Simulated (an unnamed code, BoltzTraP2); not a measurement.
**Carriers in SiHgN2 (invented, chalcopyrite type)**

Wanted: the gap, valleys, effective masses and constant-relaxation-time transport of SiHgN2 (invented, chalcopyrite type).

Calculated with the unnamed code; DFT PBEsol, scalar-relativistic, plane waves, PAW.

### Step 1. Set-up

The structure is tetragonal, space group I-42d (No. 122). Conventional cell: a = 4.515 Å, b = 4.515 Å, c = 9.030 Å, α = 90.00°, β = 90.00°, γ = 90.00°. Hg has 4 N at 1.96 Å nearest. Si has 4 N at 1.96 Å nearest. Nearest to N lie 2 Hg at 1.96 Å and 2 Si at 1.96 Å. Farther neighbours and most contacts between anions are not listed.

Coordinates:

```
Hg Si N
1.0
    -2.25744    2.25744    4.51488
     2.25744   -2.25744    4.51488
     2.25744    2.25744   -4.51488
Hg Si N
2 2 4
Direct
  0.00000 0.00000 0.00000
  0.75000 0.25000 0.50000
  0.50000 0.50000 0.00000
  0.25000 0.75000 0.50000
  0.37500 0.87500 0.00000
  0.87500 0.37500 0.00000
  0.12500 0.12500 0.50000
  0.62500 0.62500 0.50000
```

### Step 2. A first look on a coarse mesh

A cheap first run: it tells metal from semiconductor and sets the mesh and the occupations of what follows.

Input file input.yaml:

```yaml
crystal:
  lattice:
    - [-2.25744, 2.25744, 4.51488]
    - [2.25744, -2.25744, 4.51488]
    - [2.25744, 2.25744, -4.51488]
  atoms:
    - { symbol: Hg, position: [0.0, 0.0, 0.0] }
    - { symbol: Hg, position: [0.75, 0.25, 0.5] }
    - { symbol: Si, position: [0.5, 0.5, 0.0] }
    - { symbol: Si, position: [0.25, 0.75, 0.5] }
    - { symbol: "N", position: [0.375, 0.875, 0.0] }
    - { symbol: "N", position: [0.875, 0.375, 1.0] }
    - { symbol: "N", position: [0.125, 0.125, 0.5] }
    - { symbol: "N", position: [0.625, 0.625, 0.5] }
kpoints:
  mp_grid: { grid: [6, 6, 6] }
hamiltonian:
  xc: pbesol
scf:
  occupations: { method: gaussian, width: 0.1 }
output:
  forces: true
  stress: true
  eigenvalues: true
```

Launch:

```console
$ dft run input.yaml --threads 4 --pin off --max-ram 9216MiB --backend cpu --events-out ev --progress --plain --runs-dir out
```

Numbers of over 12 decimals in the logs are rounded to 6 here.

The log of the run:

```text
Engine: dft, x86_64-unknown-linux-gnu
Pseudopotentials: kind: paw
Pseudopotential: Hg, paw, valence charge 20, recommended cutoff 420 eV (normal), Hg.paw
Pseudopotential: Si, paw, valence charge 4, recommended cutoff 420 eV (normal), Si.paw
Pseudopotential: N, paw, valence charge 5, recommended cutoff 420 eV (normal), N.paw
Functional definition: PBEsol
  exchange = pbesol_x
  correlation = pbesol_c
Crystal: 8 atoms, lattice volume = 92.032 Å³
Basis set: ecut = 420 eV, 1791 PW (Γ), exchange–correlation on 80×80×80 points (8 copies of the dense FFT grid, shifted against one another)
Bands: 42, of which v1, the nominal top of the filled ones, is band 34 counted from 1 (33 counted from 0)
Symmetry: 8 space group operations
Space group: I-42d (ITA 122), of the structure as read, at distance tolerance 4.5e-5 Å
k-points: 30 of 216 (time reversal used)
Non-local potential: Hg, projectors of the file, l = 0: 3, l = 1: 2, l = 2: 2, l = 3: 1
Non-local potential: Si, projectors of the file, l = 0: 2, l = 1: 2, l = 2: 2
Non-local potential: N, projectors of the file, l = 0: 2, l = 1: 2, l = 2: 1
PAW form: soft (Blöchl's): semilocal exchange-correlation on the pseudo side does not see the compensation charge
PAW frozen core: Hg, regenerated for the run's functional, and the local potential with it (the file was generated under x = pbe(κ = 0.804, μ = 0.219515), c = pbe(β = 0.066725))
PAW frozen core: Si, regenerated for the run's functional, and the local potential with it (the file was generated under x = pbe(κ = 0.804, μ = 0.219515), c = pbe(β = 0.066725))
PAW frozen core: N, regenerated for the run's functional, and the local potential with it (the file was generated under x = pbe(κ = 0.804, μ = 0.219515), c = pbe(β = 0.066725))
PAW one-centre angular grid: Hg, 590 points (default); XC on 64 Gauss nodes
PAW one-centre angular grid: Si, 110 points (default); XC on 64 Gauss nodes
PAW one-centre angular grid: N, 110 points (default); XC on 64 Gauss nodes
Initial density: superposition of atomic densities (neutral atoms: chi_scale 0, normalization atom), corrected by the library's trained network
Initial wavefunctions: pseudopotential atomic-orbital guess
Functional: x = pbesol(κ = 0.804, μ = 0.123457), c = pbesol(β = 0.046)
SCF iter   1: F=—  HF=-30087.039242 eV  |F-HF|=—  |Δ(HF+E_count)|=         —  Δρ=1.26e-2  dr2=1.60e-1  ethr=1.77e-3  ⟨swp⟩=5.9  Hψ=5238  notcnv=0  defer=3
preconditioner: auto → Resta (q_TF=auto, 2.594 Å⁻¹)  ε∞=6.4  [insulator: Δε(μ)=0.226 eV  Ē_g=12.002 eV  σ=0.100 eV  W_gap=0.84  n_scr=30 (ndim 8)  ℏωp=27.9 eV  f_vac=0.000  D(μ)=0.07/eV (n_scr^D=0)  ε∞_Penn≈6.4]
SCF iter   2: F=—  HF=-30086.999410 eV  |F-HF|=—  |Δ(HF+E_count)|=   3.98e-2  Δρ=2.73e-3  dr2=6.40e-3  ethr=2.36e-4  ⟨swp⟩=2.3  Hψ=2043  notcnv=0  defer=60
SCF iter   3: F=—  HF=-30086.998601 eV  |F-HF|=—  |Δ(HF+E_count)|=   8.09e-4  Δρ=1.45e-3  dr2=1.80e-3  ethr=9.42e-6  ⟨swp⟩=1.3  Hψ=1347  notcnv=0  defer=32
automatic band count: iteration 3 solves 41 bands in place of 42: the levels show a gap, and the empty bands left out lie too high to hold charge; the band table lists the bands solved (type scf.n_extra_bands for more)
SCF iter   4: F=—  HF=-30086.998557 eV  |F-HF|=—  |Δ(HF+E_count)|=   4.38e-5  Δρ=2.85e-4  dr2=7.16e-5  ethr=2.65e-6  ⟨swp⟩=2.4  Hψ=1998  notcnv=0  defer=32
SCF iter   5: F=—  HF=-30086.998578 eV  |F-HF|=—  |Δ(HF+E_count)|=   2.14e-5  Δρ=8.49e-5  dr2=4.50e-6  ethr=1.05e-7  ⟨swp⟩=2.0  Hψ=1799  notcnv=0  defer=32
SCF iter   6: F=—  HF=-30086.998582 eV  |F-HF|=—  |Δ(HF+E_count)|=   3.08e-6  Δρ=1.42e-5  dr2=1.55e-7  ethr=6.62e-9  ⟨swp⟩=2.0  Hψ=1927  notcnv=0  defer=32
SCF iter   7: F=-30086.998582 eV  HF=-30086.998582 eV  |F-HF|=5.93e-10  |Δ(HF+E_count)|=   5.39e-8  Δρ=3.04e-6  dr2=9.45e-9  ethr=1.47e-10  ⟨swp⟩=8.5  Hψ=4617  notcnv=0
SCF 1 converged in 7 iterations: F = -30086.998582 eV  dr2 = 9.45e-9
  greatest PAW one-centre occupation: 1.000 electrons in one spin orbital (limit 2), on the Hg atom at site 1 (counted from 0), in its partial waves of l = 0
SCF converged after 7 iterations
Free energy (F): -30086.998582 eV
Harris-Foulkes:  -30086.998582 eV  (|F-HF|=5.93e-10)
Internal energy: -30086.998188 eV  (E = F + TS)
E sigma→0 (E₀):  -30086.998385 eV
Entropy (-TS):   -0.000393 eV (-0.049 meV/atom)
Fermi energy:    14.505020 eV
--- Per-component energies (eV) ---
  E_band       = -640.627251
  E_kinetic    = 1834.550922
  E_local      = -6885.225815  (includes V_loc(G=0)·N_el)
  E_nonlocal   = 382.819525
  E_hartree    = 2960.680850
  E_xc         = -792.959433
  E_vxc        = -931.737204  (∫ρ·V_xc dr)
  E_paw        = -21086.440704  (= ΣΔE_a)
  E_vpaw       = -962.393775  (= ΣTr[D̂ρ^β])
  E_aug_tail   = 0.001772  (compensation charges beyond the density's cutoff)
  E_ewald      = -6501.258124
  E_core_change = 0.832819  (= ΣΔE_core)
  E_smearing   = -0.000393  (= −TS)
  E_closure    = -0.000000  (closes the sum)
  Σ components = -30086.998582   (vs F -30086.998582, Δ=0.00e0)
--- Forces (eV/Å), atoms counted from 1 ---
  atom   1  Hg    -0.00000000     0.00000000    -0.00000000
  atom   2  Hg    -0.00000000    -0.00000000    -0.00000000
  atom   3  Si    -0.00000000    -0.00000000     0.00000000
  atom   4  Si    -0.00000000    -0.00000000     0.00000000
  atom   5  N     -9.36520920     0.00000000    -0.00000000
  atom   6  N      9.36520920    -0.00000000     0.00000000
  atom   7  N     -0.00000000     9.36520920     0.00000000
  atom   8  N      0.00000000    -9.36520920    -0.00000000
  max |Σ_I F_I| component: 1.39e-17 eV/Å
--- Stress (GPa, compression-positive) ---
       32.496717       0.000000       0.000000
        0.000000      32.496717       0.000000
        0.000000       0.000000      31.554627
  P = ⅓ Tr σ = 32.1827 GPa (321.827 kbar)
--- Band table (eV; the first three rows and the last of 30) ---
  k-point 0: bands = [... 30 lower, 10.9057, 13.8040, 14.0172, 14.0172, 14.5782, 16.4811, 19.1086, 19.1086, ... 3 higher]
  k-point 1: bands = [... 30 lower, 11.6503, 12.6751, 13.9427, 14.1243, 15.3460, 17.2624, 18.7324, 18.8943, ... 3 higher]
  k-point 2: bands = [... 30 lower, 12.2601, 12.5319, 13.6531, 13.9366, 16.6564, 17.5330, 18.0079, 18.3419, ... 3 higher]
  k-point 29: bands = [... 30 lower, 12.3095, 12.3095, 13.2051, 13.2051, 16.7520, 16.7520, 16.7712, 16.7712, ... 3 higher]
```

Elapsed: 1.4 s, on 4 threads of Intel Xeon 6975P-C (Granite Rapids), shared host; peak memory 0.47 GiB; 5 s of CPU time.

The column dr2 measures how far the density is from self-consistency, as an energy; F and HF (Harris–Foulkes) agree once it is small.

This step gave:

| Quantity | Value |
| --- | --- |
| free energy | -30086.9986 eV |
| energy at zero smearing | -30086.9984 eV |
| pressure | 32.18 GPa |
| energy per atom | -3760.8748 eV |
| volume per atom | 11.50 Å³ |
| VBM k | 0, 0.1667, 0 |
| CBM k | 0, 0, 0 |
| gap on the ground-state mesh | 0.2203 eV |
| direct gap on the ground-state mesh | 0.5611 eV |

Force by atom:

| atom | x (eV/Å) | y (eV/Å) | z (eV/Å) | size |
| --- | --- | --- | --- | --- |
| Hg1 | 0.00 | 0.00 | 0.00 | 0.00 |
| Hg2 | 0.00 | 0.00 | 0.00 | 0.00 |
| Si3 | 0.00 | 0.00 | 0.00 | 0.00 |
| Si4 | 0.00 | 0.00 | 0.00 | 0.00 |
| N5 | -9.37 | 0.00 | 0.00 | 9.37 |
| N6 | 9.37 | 0.00 | 0.00 | 9.37 |
| N7 | 0.00 | 9.37 | 0.00 | 9.37 |
| N8 | 0.00 | -9.37 | 0.00 | 9.37 |

The cell starts compressed (32.2 GPa), and the mesh shows a gap of 0.22 eV.

### Step 3. Rough relaxation

The start is far from rest, so a rough relaxation on the coarse mesh comes first.

Edit input.yaml of step 2 so:

```diff
@@ -24 +24,6 @@
   eigenvalues: true
+relax:
+  adjacent_minimum: "off"
+  f_tol: 0.05
+  max_steps: 80
+  cell: { stress_tol: 0.5 }
```

The log of the run:

```text
[...]
Crystal: 8 atoms, lattice volume = 92.032 Å³
Basis set: ecut = 420 eV, 1791 PW (Γ), exchange–correlation on 80×80×80 points (8 copies of the dense FFT grid, shifted against one another)
Bands: 42, of which v1, the nominal top of the filled ones, is band 34 counted from 1 (33 counted from 0)
Symmetry: 8 space group operations
[...]
k-points: 30 of 216 (time reversal used)
[...]
SCF iter   1: F=—  HF=-30087.039243 eV  |F-HF|=—  |Δ(HF+E_count)|=         —  Δρ=1.26e-2  dr2=1.60e-1  ethr=1.77e-3  ⟨swp⟩=5.9  Hψ=5238  notcnv=0  defer=3
[...]
SCF iter   7: F=-30086.998582 eV  HF=-30086.998582 eV  |F-HF|=6.55e-10  |Δ(HF+E_count)|=   5.43e-8  Δρ=3.03e-6  dr2=9.37e-9  ethr=1.47e-10  ⟨swp⟩=9.3  Hψ=4953  notcnv=0
SCF 1 converged in 7 iterations: F = -30086.998582 eV  dr2 = 9.37e-9
[...]
relax step   1: F+E_penalty+E_count = -30086.99858160 eV  Δ(F+E_penalty+E_count) = +0.000e0 eV  max|allowed force component| = 9.365e0 eV/Å  Δτ_max = 0.0000 Å  P = +32.183 GPa  Ω = 92.032 Å³  (7 SCF iters, dr2 threshold 1.00e-7 eV, accepted)
Crystal: 8 atoms, lattice volume = 99.232 Å³
Basis set: ecut = 420 eV, 1975 PW (Γ), exchange–correlation on 80×80×80 points (8 copies of the dense FFT grid, shifted against one another)
[...]
iter 1 solved again at ethr=3.37e-4 eV; its pass at ethr=3.10e-3 eV (dr2=2.29e-1 eV) is discarded
[...]
SCF iter   7: F=-30092.921241 eV  HF=-30092.921241 eV  |F-HF|=6.28e-9  |Δ(HF+E_count)|=   7.25e-7  Δρ=7.53e-6  dr2=5.47e-8  ethr=1.18e-9  ⟨swp⟩=6.1  Hψ=4887  notcnv=0
SCF 2 converged in 7 iterations: F = -30092.921241 eV  dr2 = 5.47e-8
relax step   2: F+E_penalty+E_count = -30092.92124070 eV  Δ(F+E_penalty+E_count) = -5.923e0 eV  max|allowed force component| = 4.413e0 eV/Å  Δτ_max = 0.1950 Å  P = -1.737 GPa  Ω = 99.232 Å³  energy of the carried Pulay correction = -2.010e-2 eV  (7 SCF iters, dr2 threshold 8.00e-7 eV, accepted)
Crystal: 8 atoms, lattice volume = 92.900 Å³
Basis set: ecut = 420 eV, 1799 PW (Γ), exchange–correlation on 80×80×80 points (8 copies of the dense FFT grid, shifted against one another)
[...]
SCF iter   6: F=-30095.244221 eV  HF=-30095.244221 eV  |F-HF|=1.18e-7  |Δ(HF+E_count)|=   1.78e-6  Δρ=3.06e-5  dr2=5.35e-7  ethr=1.18e-9  ⟨swp⟩=10.5  Hψ=5731  notcnv=0
SCF 3 converged in 6 iterations: F = -30095.244221 eV  dr2 = 5.35e-7
[...]
relax step   3: F+E_penalty+E_count = -30095.24422113 eV  Δ(F+E_penalty+E_count) = -2.323e0 eV  max|allowed force component| = 9.813e-1 eV/Å  Δτ_max = 0.1915 Å  P = +7.577 GPa  Ω = 92.900 Å³  energy of the carried Pulay correction = -2.507e-3 eV  (6 SCF iters, dr2 threshold 8.00e-7 eV, accepted)
[...]
relax step   4: F+E_penalty+E_count = -30095.61318833 eV  Δ(F+E_penalty+E_count) = -3.690e-1 eV  max|allowed force component| = 2.308e-3 eV/Å  Δτ_max = 0.0550 Å  P = +3.683 GPa  Ω = 94.792 Å³  energy of the carried Pulay correction = -7.890e-3 eV  (6 SCF iters, dr2 threshold 8.00e-7 eV, accepted)
[...]
relax step   5: F+E_penalty+E_count = -30095.63777435 eV  Δ(F+E_penalty+E_count) = -2.459e-2 eV  max|allowed force component| = 5.668e-2 eV/Å  Δτ_max = 0.0006 Å  P = -0.337 GPa  Ω = 96.593 Å³  energy of the carried Pulay correction = -1.291e-2 eV  (6 SCF iters, dr2 threshold 8.00e-7 eV, accepted)
[...]
relax step   6: F+E_penalty+E_count = -30095.63893364 eV  Δ(F+E_penalty+E_count) = -1.159e-3 eV  max|allowed force component| = 1.794e-3 eV/Å  Δτ_max = 0.0032 Å  P = -0.019 GPa  Ω = 96.467 Å³  energy of the carried Pulay correction = -1.256e-2 eV  (6 SCF iters, dr2 threshold 8.00e-7 eV, accepted)
[...]
relax step   7: F+E_penalty+E_count = -30095.67455125 eV  Δ(F+E_penalty+E_count) = -3.562e-2 eV  max|allowed force component| = 8.808e-4 eV/Å  Δτ_max = 0.0000 Å  P = +0.393 GPa  Ω = 96.467 Å³  stress off target by 6.57e-1 GPa  SCF on the basis re-selected at this cell (its energy is not comparable with the rows above)  (6 SCF iters)
[...]
relax step   8: F+E_penalty+E_count = -30095.67554911 eV  Δ(F+E_penalty+E_count) = -9.979e-4 eV  max|allowed force component| = 6.852e-3 eV/Å  Δτ_max = 0.0000 Å  P = +0.045 GPa  Ω = 96.620 Å³  energy of the carried Pulay correction = -3.653e-4 eV  (6 SCF iters, dr2 threshold 8.00e-7 eV, accepted)
Basis set: ecut = 420 eV, 1865 PW (Γ), exchange–correlation on 72×72×72 points (8 copies of the dense FFT grid, shifted against one another)
[...]
SCF iter   7: F=-30095.675996 eV  HF=-30095.675996 eV  |F-HF|=0.00e0  |Δ(HF+E_count)|=    0.00e0  Δρ=8.41e-10  dr2=6.08e-16  ethr=1.00e-12  ⟨swp⟩=1.2  Hψ=2767  notcnv=0
SCF 9 converged in 7 iterations: F = -30095.675996 eV  dr2 = 6.08e-16
relax step   9: F+E_penalty+E_count = -30095.67599570 eV  Δ(F+E_penalty+E_count) = -4.466e-4 eV  max|allowed force component| = 7.002e-3 eV/Å  Δτ_max = 0.0000 Å  P = +0.046 GPa  Ω = 96.620 Å³  stress off target by 5.27e-2 GPa  SCF on the basis re-selected at this cell (its energy is not comparable with the rows above)  (7 SCF iters)
[...]
SCF converged after 7 iterations
Free energy (F): -30095.675996 eV
[...]
Internal energy: -30095.675996 eV  (E = F + TS)
E sigma→0 (E₀):  -30095.675996 eV
Fermi energy:    12.289312 eV
[...]
--- Forces (eV/Å), atoms counted from 1 ---
  atom   1  Hg    -0.00000000     0.00000000     0.00000000
  atom   2  Hg    -0.00000000    -0.00000000     0.00000000
  atom   3  Si     0.00000000     0.00000000     0.00000000
  atom   4  Si     0.00000000     0.00000000     0.00000000
  atom   5  N     -0.00700179    -0.00000000     0.00000000
  atom   6  N      0.00700179    -0.00000000    -0.00000000
  atom   7  N     -0.00000000     0.00700179    -0.00000000
  atom   8  N     -0.00000000    -0.00700179     0.00000000
  max |Σ_I F_I| component: 7.11e-17 eV/Å
--- Stress (GPa, compression-positive) ---
        0.042990      -0.000000       0.000000
        0.000000       0.042990       0.000000
        0.000000       0.000000       0.052708
  P = ⅓ Tr σ = 0.0462 GPa (0.462 kbar)
--- Band table (eV; the first three rows and the last of 30) ---
  k-point 0: bands = [... 30 lower, 10.2402, 11.1031, 11.1031, 11.3743, 12.6220, 15.0146, 15.8704, 18.7844, ... 4 higher]
  k-point 1: bands = [... 30 lower, 10.5944, 10.5974, 10.9555, 11.2870, 13.5507, 15.5734, 16.3514, 18.3684, ... 4 higher]
  k-point 2: bands = [... 30 lower, 10.5681, 10.6143, 11.3905, 11.4065, 14.6973, 15.4121, 17.0267, 17.9162, ... 4 higher]
  k-point 29: bands = [... 30 lower, 10.6889, 10.6889, 11.4621, 11.4621, 14.7511, 14.7511, 17.0718, 17.0718, ... 4 higher]
--- Relaxed structure (7 steps of the walk, 7 accepted, 2 SCFs on fresh bases) ---
  F+E_penalty+E_count = -30095.67599570 eV   max|allowed force component| = 7.002e-3 eV/Å   (the final SCF, on the basis selected at the relaxed cell)
  cell:  # Å, volume = 96.6196 Å³
    - [-2.405142, 2.405142, 4.175648]
    - [2.405142, -2.405142, 4.175648]
    - [2.405142, 2.405142, -4.175648]
  atoms:
    - { symbol: Hg, position: [1.919241940076231e-19, 0, 1.9511355011528e-19] }
    - { symbol: Hg, position: [0.75, 0.25, 0.5] }
    - { symbol: Si, position: [0.5, 0.5, 1.9511355011527636e-19] }
    - { symbol: Si, position: [0.25, 0.75, 0.5] }
    - { symbol: N, position: [0.375000, 0.776377, -0.098623] }
    - { symbol: N, position: [0.875, 0.473623, 1.098623] }
    - { symbol: N, position: [0.223623, 0.125, 0.598623] }
    - { symbol: N, position: [0.526377, 0.625, 0.401377] }
```

Wall time 15 s (4 threads); peak memory 0.52 GiB.

Step by step:

| step | energy less that of the first step (eV) | largest force component (eV/Å) | pressure (GPa) | volume (Å³) |
| --- | --- | --- | --- | --- |
| 1 | 0.0000 | 9.3652 | 32.18 | 92.03 |
| 2 | -5.9227 | 4.4133 | -1.74 | 99.23 |
| 3 | -8.2456 | 0.9813 | 7.58 | 92.90 |
| 4 | -8.6146 | 0.0023 | 3.68 | 94.79 |
| 5 | -8.6392 | 0.0567 | -0.34 | 96.59 |
| 6 | -8.6404 | 0.0018 | -0.02 | 96.47 |
| 7* | -8.6760 | 0.0009 | 0.39 | 96.47 |
| 8 | -8.6770 | 0.0069 | 0.05 | 96.62 |
| 9* | -8.6774 | 0.0070 | 0.05 | 96.62 |

Relaxation steps marked * repeat the geometry before them on a plane-wave basis chosen anew for their cell, so energy and pressure can jump there.

Forces are held to the 8 operations that the run works with; a distortion that breaks them can't arise in this run.

| conventional cell, symmetrised | before | after | change |
| --- | --- | --- | --- |
| a (Å) | 4.515 | 4.810 | +6.5 % |
| b (Å) | 4.515 | 4.810 | +6.5 % |
| c (Å) | 9.030 | 8.351 | -7.5 % |
| volume (Å³/atom) | 11.50 | 12.08 | +5.0 % |

The atoms that moved most (Å, as changes of fractional coordinates times the final cell):

| atom | dx | dy | dz | length |
| --- | --- | --- | --- | --- |
| N8 | 0.000 | -0.474 | 0.000 | 0.474 |
| N5 | -0.474 | 0.000 | 0.000 | 0.474 |
| N7 | 0.000 | 0.474 | 0.000 | 0.474 |
| N6 | 0.474 | 0.000 | 0.000 | 0.474 |

Final coordinates:

```cif
data_structure
_symmetry_space_group_name_H-M 'P 1'
_symmetry_Int_Tables_number 1
_cell_length_a 5.3857
_cell_length_b 5.3857
_cell_length_c 5.3857
_cell_angle_alpha 126.951
_cell_angle_beta 126.951
_cell_angle_gamma 78.331
_cell_volume 96.62
loop_
_atom_site_label
_atom_site_type_symbol
_atom_site_fract_x
_atom_site_fract_y
_atom_site_fract_z
_atom_site_occupancy
Hg1 Hg 0.00000 0.00000 0.00000 1
Hg2 Hg 0.75000 0.25000 0.50000 1
Si3 Si 0.50000 0.50000 0.00000 1
Si4 Si 0.25000 0.75000 0.50000 1
N5 N 0.37500 0.77638 0.90138 1
N6 N 0.87500 0.47362 0.09862 1
N7 N 0.22362 0.12500 0.59862 1
N8 N 0.52638 0.62500 0.40138 1
```

This step gave:

| Property | Result |
| --- | --- |
| free energy | -30095.6760 eV |
| pressure | 0.04623 GPa |
| energy per atom | -3761.9595 eV |
| volume per atom | 12.08 Å³ |
| VBM k | 0.3333, -0.3333, 0.3333 |
| gap on the ground-state mesh | 0.6848 eV |
| direct gap on the ground-state mesh | 1.248 eV |

The relaxation ends with a largest force component of 0.0070 eV/Å and a pressure of 0.05 GPa.

### Step 4. Relaxing the structure

Band edges move by tens of meV for each per cent of volume, so cell and ions are relaxed before anything is read from the bands.

Input file input.yaml:

```yaml
crystal:
  lattice:
    - [-2.4051421047, 2.4051421047, 4.1756482282]
    - [2.4051421047, -2.4051421047, 4.1756482282]
    - [2.4051421047, 2.4051421047, -4.1756482282]
  atoms:
    - { symbol: Hg, position: [0.0, 0.0, 0.0] }
    - { symbol: Hg, position: [0.75, 0.25, 0.5] }
    - { symbol: Si, position: [0.5, 0.5, 0.0] }
    - { symbol: Si, position: [0.25, 0.75, 0.5] }
    - { symbol: "N", position: [0.375, 0.7763770916, -0.0986229084] }
    - { symbol: "N", position: [0.875, 0.4736229084, 1.0986229084] }
    - { symbol: "N", position: [0.2236229084, 0.125, 0.5986229084] }
    - { symbol: "N", position: [0.5263770916, 0.625, 0.4013770916] }
kpoints:
  mp_grid: { grid: [8, 8, 8] }
hamiltonian:
  xc: pbesol
scf:
  occupations: { method: gaussian, width: 0.02 }
output:
  forces: true
  stress: true
  eigenvalues: true
relax:
  adjacent_minimum: "off"
  f_tol: 0.005
  max_steps: 80
  cell: { stress_tol: 0.05 }
```

The log of the run:

```text
[...]
Crystal: 8 atoms, lattice volume = 96.620 Å³
Basis set: ecut = 420 eV, 1865 PW (Γ), exchange–correlation on 72×72×72 points (8 copies of the dense FFT grid, shifted against one another)
Bands: 42, of which v1, the nominal top of the filled ones, is band 34 counted from 1 (33 counted from 0)
Symmetry: 8 space group operations
[...]
k-points: 59 of 512 (time reversal used)
[...]
- [2.405432, 2.405432, -4.176095]
  atoms:
    - { symbol: Hg, position: [0, 0, 0] }
    - { symbol: Hg, position: [0.750000, 0.250000, 0.500000] }
    - { symbol: Si, position: [0.5, 0.5, 0] }
    - { symbol: Si, position: [0.250000, 0.750000, 0.500000] }
    - { symbol: N, position: [0.375, 0.776289, -0.098711] }
    - { symbol: N, position: [0.875, 0.473711, 1.098711] }
    - { symbol: N, position: [0.223711, 0.125, 0.598711] }
    - { symbol: N, position: [0.526289, 0.625, 0.401289] }
[key lines of the parts left out:]
SCF converged after 7 iterations
Free energy (F): -30095.676090 eV
Fermi energy:    12.257011 eV
P = ⅓ Tr σ = -0.0085 GPa (-0.085 kbar)
```

Elapsed: 8.8 s, on 4 threads; peak memory 0.6 GiB.

Little changed from the start: no atom moved by 0.005 Å and no cell edge by 0.1 %.

Numbers from this step:

| Quantity | Value |
| --- | --- |
| free energy | -30095.6761 eV |
| pressure | -0.008470 GPa |
| VBM k | 0.25, -0.375, 0.375 |
| gap on the ground-state mesh | 0.7152 eV |
| direct gap on the ground-state mesh | 1.247 eV |

(Continued in part 2 of 3.)

[Launcher and loader lines and one remark on files are left out of these logs.]

[Logs are printed without paths, hosts, clocks, repeated set-up lines and the standing remarks that a program may print on its own settings, such as how far it seeks lower states.]

[Hosts, paths, dates, database ids (printed as entryN), source tags and the programs' standing remarks are cut or masked in the printed files.]
